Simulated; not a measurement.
# Converging the field response of a CaSnO3 (001), CaO faces film, part 2 of 3

Which settings does the induced dipole of a CaSnO3 (001), CaO faces film need, and which can be cut?

Plane-wave DFT, PBE, built-in PAW (the session's first sound run).

So far, equivalent conductor thickness p/(ε₀AE) (Å): step 2 (single point, setting first choice) 8.64; step 6 (run, box 25.9 Å) 10.2; step 7 (single point, box 25.9 Å (run 4)) 8.73; step 8 (single point, box 25.9 Å (run 5)) 8.64; step 9 (single point, box 25.9 Å (run 6)) 8.64.

## (10) Single point, box 17.9 Å

The cell differs from the one that the last finished run ended in (c 25.900 → 17.900 Å).

The input, input.yaml:

```yaml
crystal:
  lattice:
    - [3.95, 0.0, 0.0]
    - [0.0, 3.95, 0.0]
    - [0.0, 0.0, 17.9]
  atoms:
    - { symbol: Ca, position: [0.0, 0.0, 0.2793296089] }
    - { symbol: O, position: [0.5, 0.5, 0.2793296089] }
    - { symbol: Sn, position: [0.5, 0.5, 0.3896648045] }
    - { symbol: O, position: [0.0, 0.5, 0.3896648045] }
    - { symbol: O, position: [0.5, 0.0, 0.3896648045] }
    - { symbol: Ca, position: [0.0, 0.0, 0.5] }
    - { symbol: O, position: [0.5, 0.5, 0.5] }
    - { symbol: Sn, position: [0.5, 0.5, 0.6103351955] }
    - { symbol: O, position: [0.0, 0.5, 0.6103351955] }
    - { symbol: O, position: [0.5, 0.0, 0.6103351955] }
    - { symbol: Ca, position: [0.0, 0.0, 0.7206703911] }
    - { symbol: O, position: [0.5, 0.5, 0.7206703911] }
kpoints:
  mp_grid: { grid: [8, 8, 1] }
hamiltonian:
  xc: pbe
scf:
  occupations: { method: fixed }
  convergence: { dr2_threshold: 1.0e-10 }
efield:
  axis: 3
  dipole_correction: true
  ramp_position: 0.97
  ramp_width: 0.06
  amplitude: 0.1
output:
  write_potential: true
  write_density: true
  volumetric_format: npy
```

Started as:

```
$ dft run input.yaml --threads 4 --pin off --max-ram 6144MiB --backend cpu --events-out ev --progress --plain --runs-dir out
```

Numbers of over 12 decimals in the logs are rounded to 6 here.

Log:

```text
[...]
Crystal: 12 atoms, lattice volume = 279.285 Å³
Basis set: ecut = 420 eV, 5507 PW (Γ)
Bands: 62, of which v1, the nominal top of the filled ones, is band 50 counted from 1 (49 counted from 0)
Symmetry: 8 space group operations
k-points: 15 of 64
[...]
k-point 0: bands = [... 46 lower, 2.8437, 2.8437, 3.0179, 3.0179, 5.2969, 5.8427, 7.0742, 7.5829, ... 8 higher]
  k-point 1: bands = [... 46 lower, 2.7948, 2.8553, 2.9681, 3.0556, 5.5072, 6.0089, 7.3761, 7.7213, ... 8 higher]
  k-point 2: bands = [... 46 lower, 2.6829, 2.8549, 3.0654, 3.2463, 5.9737, 6.4344, 7.9285, 8.0996, ... 8 higher]
  k-point 14: bands = [... 46 lower, 3.5092, 3.5092, 3.5771, 3.6822, 7.8499, 7.8499, 8.0853, 8.0853, ... 8 higher]
[key lines of the parts left out:]
SCF converged after 14 iterations
Free energy (F): -21477.121303 eV
Fermi energy:    3.682245 eV
Dipole field:    D = 0.048097 V/Å  (p = 0.074234 e·Å, saw-weighted, corrected)
```

The job ended after 9.4 s (4 threads of Arm Neoverse V2, shared host; peak memory 0.79 GiB; 37 s of CPU time).

The dipole corresponds to a conductor 8.609 Å thick, -0.33 % from the first choice, at 0.63 times its CPU time.

## (11) Single point, box 21.9 Å

The cell differs from the one that the last finished run ended in (c 17.900 → 21.900 Å).

input.yaml, the sections that differ from step 10:

```yaml
crystal:
  lattice:
    - [3.95, 0.0, 0.0]
    - [0.0, 3.95, 0.0]
    - [0.0, 0.0, 21.9]
  atoms:
    - { symbol: Ca, position: [0.0, 0.0, 0.3196347032] }
    - { symbol: O, position: [0.5, 0.5, 0.3196347032] }
    - { symbol: Sn, position: [0.5, 0.5, 0.4098173516] }
    - { symbol: O, position: [0.0, 0.5, 0.4098173516] }
    - { symbol: O, position: [0.5, 0.0, 0.4098173516] }
    - { symbol: Ca, position: [0.0, 0.0, 0.5] }
    - { symbol: O, position: [0.5, 0.5, 0.5] }
    - { symbol: Sn, position: [0.5, 0.5, 0.5901826484] }
    - { symbol: O, position: [0.0, 0.5, 0.5901826484] }
    - { symbol: O, position: [0.5, 0.0, 0.5901826484] }
    - { symbol: Ca, position: [0.0, 0.0, 0.6803652968] }
    - { symbol: O, position: [0.5, 0.5, 0.6803652968] }
# kpoints, hamiltonian, scf, efield, output: as in step 10
```

Log:

```text
[...]
Crystal: 12 atoms, lattice volume = 341.695 Å³
Basis set: ecut = 420 eV, 6729 PW (Γ)
Bands: 62, of which v1, the nominal top of the filled ones, is band 50 counted from 1 (49 counted from 0)
Symmetry: 8 space group operations
k-points: 15 of 64
[...]
k-point 0: bands = [... 46 lower, 1.5870, 1.5870, 1.7609, 1.7609, 4.0748, 4.5111, 5.5887, 6.3261, ... 8 higher]
  k-point 1: bands = [... 46 lower, 1.5381, 1.5985, 1.7111, 1.7987, 4.2747, 4.6961, 5.8031, 6.4563, ... 8 higher]
  k-point 2: bands = [... 46 lower, 1.4261, 1.5979, 1.8086, 1.9895, 4.7285, 5.1470, 6.3203, 6.6737, ... 8 higher]
  k-point 14: bands = [... 46 lower, 2.2526, 2.2526, 2.3205, 2.4256, 6.5916, 6.5916, 6.8311, 6.8311, ... 8 higher]
[key lines of the parts left out:]
SCF converged after 14 iterations
Free energy (F): -21477.121539 eV
Fermi energy:    2.425600 eV
Dipole field:    D = 0.039436 V/Å  (p = 0.074467 e·Å, saw-weighted, corrected)
```

The job ended after 12 s (4 threads; peak memory 0.9 GiB).

The dipole corresponds to a conductor 8.636 Å thick, -0.02 % from the first choice, at 0.80 times its CPU time.

## (12) Run, box 33.9 Å

The cell differs from the one that the last finished run ended in (c 21.900 → 33.900 Å).

input.yaml, the sections that differ from step 11:

```yaml
crystal:
  lattice:
    - [3.95, 0.0, 0.0]
    - [0.0, 3.95, 0.0]
    - [0.0, 0.0, 33.9]
  atoms:
    - { symbol: Ca, position: [0.0, 0.0, 0.383480826] }
    - { symbol: O, position: [0.5, 0.5, 0.383480826] }
    - { symbol: Sn, position: [0.5, 0.5, 0.441740413] }
    - { symbol: O, position: [0.0, 0.5, 0.441740413] }
    - { symbol: O, position: [0.5, 0.0, 0.441740413] }
    - { symbol: Ca, position: [0.0, 0.0, 0.5] }
    - { symbol: O, position: [0.5, 0.5, 0.5] }
    - { symbol: Sn, position: [0.5, 0.5, 0.558259587] }
    - { symbol: O, position: [0.0, 0.5, 0.558259587] }
    - { symbol: O, position: [0.5, 0.0, 0.558259587] }
    - { symbol: Ca, position: [0.0, 0.0, 0.616519174] }
    - { symbol: O, position: [0.5, 0.5, 0.616519174] }
# kpoints, hamiltonian, scf, efield, output: as in step 11
```

Log:

```text
[...]
Crystal: 12 atoms, lattice volume = 528.925 Å³
Basis set: ecut = 420 eV, 10377 PW (Γ)
Bands: 62, of which v1, the nominal top of the filled ones, is band 50 counted from 1 (49 counted from 0)
Symmetry: 8 space group operations
k-points: 15 of 64
[...]
k-point 0: bands = [... 46 lower, -0.4046, -0.4046, -0.2307, -0.2307, 2.0785, 2.5093, 3.1446, 3.8380, ... 8 higher]
  k-point 1: bands = [... 46 lower, -0.4536, -0.3931, -0.2806, -0.1930, 2.2758, 2.6994, 3.3023, 4.0372, ... 8 higher]
  k-point 2: bands = [... 46 lower, -0.5656, -0.3938, -0.1831, -0.0021, 2.7277, 3.1556, 3.7576, 4.5268, ... 8 higher]
  k-point 14: bands = [... 46 lower, 0.2609, 0.2609, 0.3286, 0.4337, 4.5997, 4.5997, 4.8394, 4.8394, ... 8 higher]
[key lines of the parts left out:]
SCF converged after 15 iterations
Free energy (F): -21477.121555 eV
Fermi energy:    0.433732 eV
Dipole field:    D = 0.025486 V/Å  (p = 0.074495 e·Å, saw-weighted, corrected)
```

The job ended after 19 s (4 threads; peak memory 1.3 GiB; 76 s of CPU time).

The dipole corresponds to a conductor 8.640 Å thick, +0.02 % from the first choice, at 1.3 times its CPU time.

## (13) Run, box 25.9 Å (run 2)

input.yaml, the sections that differ from step 12:

```yaml
crystal:
  lattice:
    - [3.95, 0.0, 0.0]
    - [0.0, 3.95, 0.0]
    - [0.0, 0.0, 25.9]
  atoms:
    - { symbol: Ca, position: [0.0, 0.0, 0.3474903475] }
    - { symbol: O, position: [0.5, 0.5, 0.3474903475] }
    - { symbol: Sn, position: [0.5, 0.5, 0.4237451737] }
    - { symbol: O, position: [0.0, 0.5, 0.4237451737] }
    - { symbol: O, position: [0.5, 0.0, 0.4237451737] }
    - { symbol: Ca, position: [0.0, 0.0, 0.5] }
    - { symbol: O, position: [0.5, 0.5, 0.5] }
    - { symbol: Sn, position: [0.5, 0.5, 0.5762548263] }
    - { symbol: O, position: [0.0, 0.5, 0.5762548263] }
    - { symbol: O, position: [0.5, 0.0, 0.5762548263] }
    - { symbol: Ca, position: [0.0, 0.0, 0.6525096525] }
    - { symbol: O, position: [0.5, 0.5, 0.6525096525] }
efield:
  axis: 3
  dipole_correction: true
  ramp_position: 0.97
  ramp_width: 0.06
  amplitude: 0.005
# kpoints, hamiltonian, scf, output: as in step 12
```

Log:

```text
[...]
Crystal: 12 atoms, lattice volume = 404.105 Å³
Basis set: ecut = 420 eV, 7959 PW (Γ)
Bands: 62, of which v1, the nominal top of the filled ones, is band 50 counted from 1 (49 counted from 0)
Symmetry: 8 space group operations
k-points: 15 of 64
[...]
k-point 0: bands = [... 46 lower, 0.7908, 0.7908, 0.8207, 0.8207, 3.3422, 3.5147, 4.7432, 5.3094, ... 8 higher]
  k-point 1: bands = [... 46 lower, 0.7399, 0.7602, 0.7727, 0.8987, 3.5760, 3.6668, 4.9306, 5.4730, ... 8 higher]
  k-point 2: bands = [... 46 lower, 0.6226, 0.6644, 0.9536, 1.1049, 4.0622, 4.0863, 5.4154, 5.8714, ... 8 higher]
  k-point 14: bands = [... 46 lower, 1.3790, 1.3790, 1.4840, 1.5272, 5.7791, 5.7791, 5.9095, 5.9095, ... 8 higher]
[key lines of the parts left out:]
SCF converged after 14 iterations
Free energy (F): -21477.117788 eV
Fermi energy:    1.527170 eV
Dipole field:    D = 0.001667 V/Å  (p = 0.003723 e·Å, saw-weighted, corrected)
```

The job ended after 14 s (4 threads; peak memory 1 GiB; 56 s of CPU time).

The dipole corresponds to a conductor 8.635 Å thick, -0.03 % from the first choice, at 0.95 times its CPU time.

## (14) Single point, box 25.9 Å (run 7)

Changes to input.yaml since step 13:

```diff
@@ -30,3 +30,3 @@
   ramp_width: 0.06
-  amplitude: 0.005
+  amplitude: 0.03
 output:
```

Log:

```text
[...]
Crystal: 12 atoms, lattice volume = 404.105 Å³
Basis set: ecut = 420 eV, 7959 PW (Γ)
Bands: 62, of which v1, the nominal top of the filled ones, is band 50 counted from 1 (49 counted from 0)
Symmetry: 8 space group operations
k-points: 15 of 64
[...]
k-point 0: bands = [... 46 lower, 0.7762, 0.7762, 0.8351, 0.8351, 3.3236, 3.5318, 4.7154, 5.3184, ... 8 higher]
  k-point 1: bands = [... 46 lower, 0.7262, 0.7570, 0.7863, 0.9020, 3.5448, 3.6966, 4.9003, 5.4972, ... 8 higher]
  k-point 2: bands = [... 46 lower, 0.6111, 0.6758, 0.9523, 1.1064, 4.0098, 4.1375, 5.3821, 5.8612, ... 8 higher]
  k-point 14: bands = [... 46 lower, 1.3794, 1.3794, 1.4796, 1.5313, 5.7724, 5.7724, 5.9158, 5.9158, ... 8 higher]
[key lines of the parts left out:]
SCF converged after 14 iterations
Free energy (F): -21477.118114 eV
Fermi energy:    1.531296 eV
Dipole field:    D = 0.010002 V/Å  (p = 0.022338 e·Å, saw-weighted, corrected)
```

The job ended after 14 s (4 threads; peak memory 1 GiB; 56 s of CPU time).

The dipole corresponds to a conductor 8.635 Å thick, -0.03 % from the first choice, at 0.96 times its CPU time.

## (15) Run, box 25.9 Å (run 3)

Changes to input.yaml since step 14:

```diff
@@ -30,3 +30,3 @@
   ramp_width: 0.06
-  amplitude: 0.03
+  amplitude: 0.3
 output:
```

Log:

```text
[...]
Crystal: 12 atoms, lattice volume = 404.105 Å³
Basis set: ecut = 420 eV, 7959 PW (Γ)
Bands: 62, of which v1, the nominal top of the filled ones, is band 50 counted from 1 (49 counted from 0)
Symmetry: 8 space group operations
k-points: 15 of 64
[...]
k-point 0: bands = [... 46 lower, 0.5463, 0.5463, 1.0551, 1.0551, 2.7221, 3.5901, 3.9722, 5.0399, ... 8 higher]
  k-point 1: bands = [... 46 lower, 0.5393, 0.6236, 1.0041, 1.0565, 2.8952, 3.7656, 4.1821, 5.2675, ... 8 higher]
  k-point 2: bands = [... 46 lower, 0.6183, 0.8795, 0.8881, 1.2013, 3.3384, 4.2213, 4.6576, 5.6117, ... 8 higher]
  k-point 14: bands = [... 46 lower, 1.3473, 1.4176, 1.4176, 1.6380, 5.5192, 5.5192, 5.7668, 6.1361, ... 8 higher]
[key lines of the parts left out:]
SCF converged after 15 iterations
Free energy (F): -21477.151325 eV
Fermi energy:    1.637979 eV
Dipole field:    D = 0.100264 V/Å  (p = 0.223912 e·Å, saw-weighted, corrected)
```

The job ended after 15 s (4 threads; peak memory 1 GiB).

The dipole corresponds to a conductor 8.656 Å thick, +0.21 % from the first choice, at 1.0 times its CPU time.

## (16) Single point, box 25.9 Å (run 8)

Changes to input.yaml since step 15:

```diff
@@ -24,3 +24,3 @@
   occupations: { method: fixed }
-  convergence: { dr2_threshold: 1.0e-10 }
+  convergence: { dr2_threshold: 0.0001 }
 efield:
@@ -30,3 +30,3 @@
   ramp_width: 0.06
-  amplitude: 0.3
+  amplitude: 0.1
 output:
```

Log:

```text
[...]
Crystal: 12 atoms, lattice volume = 404.105 Å³
Basis set: ecut = 420 eV, 7959 PW (Γ)
Bands: 62, of which v1, the nominal top of the filled ones, is band 50 counted from 1 (49 counted from 0)
Symmetry: 8 space group operations
k-points: 15 of 64
[...]
k-point 0: bands = [... 46 lower, 0.7148, 0.7148, 0.8885, 0.8885, 3.2047, 3.6347, 4.5008, 5.3028, ... 8 higher]
  k-point 1: bands = [... 46 lower, 0.6659, 0.7262, 0.8387, 0.9263, 3.4028, 3.8240, 4.6748, 5.5475, ... 8 higher]
  k-point 2: bands = [... 46 lower, 0.5540, 0.7255, 0.9361, 1.1169, 3.8551, 4.2796, 5.1441, 5.8030, ... 8 higher]
  k-point 14: bands = [... 46 lower, 1.3799, 1.3799, 1.4479, 1.5528, 5.7214, 5.7214, 5.9607, 5.9607, ... 8 higher]
[key lines of the parts left out:]
SCF converged after 9 iterations
Free energy (F): -21477.121494 eV
Fermi energy:    1.552783 eV
Dipole field:    D = 0.033255 V/Å  (p = 0.074266 e·Å, saw-weighted, corrected)
```

Wall time 13 s (4 threads); peak memory 1 GiB; 52 s of CPU time.

The dipole corresponds to a conductor 8.613 Å thick, -0.29 % from the first choice, at 0.88 times its CPU time.

## (17) Single point, box 25.9 Å (run 9)

Changes to input.yaml since step 16:

```diff
@@ -24,3 +24,3 @@
   occupations: { method: fixed }
-  convergence: { dr2_threshold: 0.0001 }
+  convergence: { dr2_threshold: 1.0e-06 }
 efield:
```

Log:

```text
[...]
Crystal: 12 atoms, lattice volume = 404.105 Å³
Basis set: ecut = 420 eV, 7959 PW (Γ)
Bands: 62, of which v1, the nominal top of the filled ones, is band 50 counted from 1 (49 counted from 0)
Symmetry: 8 space group operations
k-points: 15 of 64
[...]
k-point 0: bands = [... 46 lower, 0.7177, 0.7177, 0.8914, 0.8914, 3.2043, 3.6350, 4.4995, 5.3043, ... 8 higher]
  k-point 1: bands = [... 46 lower, 0.6688, 0.7292, 0.8415, 0.9293, 3.4022, 3.8243, 4.6734, 5.5491, ... 8 higher]
  k-point 2: bands = [... 46 lower, 0.5568, 0.7283, 0.9392, 1.1202, 3.8544, 4.2796, 5.1426, 5.8041, ... 8 higher]
  k-point 14: bands = [... 46 lower, 1.3831, 1.3831, 1.4511, 1.5562, 5.7224, 5.7224, 5.9620, 5.9620, ... 8 higher]
[key lines of the parts left out:]
SCF converged after 10 iterations
Free energy (F): -21477.121502 eV
Fermi energy:    1.556168 eV
Dipole field:    D = 0.033348 V/Å  (p = 0.074474 e·Å, saw-weighted, corrected)
```

It took 14 s on 4 threads; peak memory 1 GiB.

The dipole corresponds to a conductor 8.637 Å thick, -0.01 % from the first choice, at 0.91 times its CPU time.

## (18) Run, box 25.9 Å (run 4)

Changes to input.yaml since step 17:

```diff
@@ -24,3 +24,3 @@
   occupations: { method: fixed }
-  convergence: { dr2_threshold: 1.0e-06 }
+  convergence: { dr2_threshold: 1.0e-08 }
 efield:
```

Log:

```text
[...]
Crystal: 12 atoms, lattice volume = 404.105 Å³
Basis set: ecut = 420 eV, 7959 PW (Γ)
Bands: 62, of which v1, the nominal top of the filled ones, is band 50 counted from 1 (49 counted from 0)
Symmetry: 8 space group operations
k-points: 15 of 64
[...]
k-point 0: bands = [... 46 lower, 0.7181, 0.7181, 0.8920, 0.8920, 3.2044, 3.6350, 4.4993, 5.3046, ... 8 higher]
  k-point 1: bands = [... 46 lower, 0.6692, 0.7297, 0.8421, 0.9299, 3.4022, 3.8243, 4.6732, 5.5494, ... 8 higher]
  k-point 2: bands = [... 46 lower, 0.5572, 0.7289, 0.9397, 1.1207, 3.8543, 4.2796, 5.1423, 5.8045, ... 8 higher]
  k-point 14: bands = [... 46 lower, 1.3836, 1.3836, 1.4516, 1.5567, 5.7226, 5.7226, 5.9623, 5.9623, ... 8 higher]
[key lines of the parts left out:]
SCF converged after 12 iterations
Free energy (F): -21477.121502 eV
Fermi energy:    1.556732 eV
Dipole field:    D = 0.033347 V/Å  (p = 0.074472 e·Å, saw-weighted, corrected)
```

Elapsed: 13 s, on 4 threads; peak memory 1 GiB; 53 s of CPU time.

The dipole corresponds to a conductor 8.637 Å thick, -0.01 % from the first choice, at 0.90 times its CPU time.

## (19) Single point, box 25.9 Å (run 10)

This step: plane-wave DFT, LDA, built-in PAW.

Changes to input.yaml since step 18:

```diff
@@ -21,6 +21,6 @@
 hamiltonian:
-  xc: pbe
+  xc: lda
 scf:
   occupations: { method: fixed }
-  convergence: { dr2_threshold: 1.0e-08 }
+  convergence: { dr2_threshold: 1.0e-10 }
 efield:
```

Log:

```text
[...]
Crystal: 12 atoms, lattice volume = 404.105 Å³
Basis set: ecut = 420 eV, 7959 PW (Γ)
Bands: 62, of which v1, the nominal top of the filled ones, is band 50 counted from 1 (49 counted from 0)
Symmetry: 8 space group operations
k-points: 15 of 64
[...]
k-point 0: bands = [... 46 lower, 0.3478, 0.3478, 0.5196, 0.5196, 2.9588, 3.3809, 4.4394, 4.9845, ... 8 higher]
  k-point 1: bands = [... 46 lower, 0.2971, 0.3607, 0.4680, 0.5596, 3.1773, 3.5768, 4.6229, 5.1385, ... 8 higher]
  k-point 2: bands = [... 46 lower, 0.1815, 0.3511, 0.5719, 0.7581, 3.6437, 4.0459, 5.1078, 5.3904, ... 8 higher]
  k-point 14: bands = [... 46 lower, 1.0261, 1.0261, 1.1015, 1.2060, 5.3346, 5.3346, 5.5780, 5.5780, ... 8 higher]
[key lines of the parts left out:]
SCF converged after 14 iterations
Free energy (F): -20970.702028 eV
Fermi energy:    1.206006 eV
Dipole field:    D = 0.033232 V/Å  (p = 0.074215 e·Å, saw-weighted, corrected)
```

The job ended after 14 s (4 threads; peak memory 1 GiB; 56 s of CPU time).

The dipole corresponds to a conductor 8.607 Å thick, -0.35 % from the first choice, at 0.96 times its CPU time.

[end of part 2 of 3]

[Logs are printed without paths, hosts, clocks, repeated set-up lines and the standing remarks that a program may print on its own settings, such as how far it seeks lower states.]

[Hosts, paths, dates, database ids (printed as entryN), source tags and the programs' standing remarks are cut or masked in the printed files.]

[Maps of the electrostatic potential energy from the program leave out the sawtooth potential of an applied field or a dipole correction, so their vacuum need not be flat; planar profiles and work functions include it.]
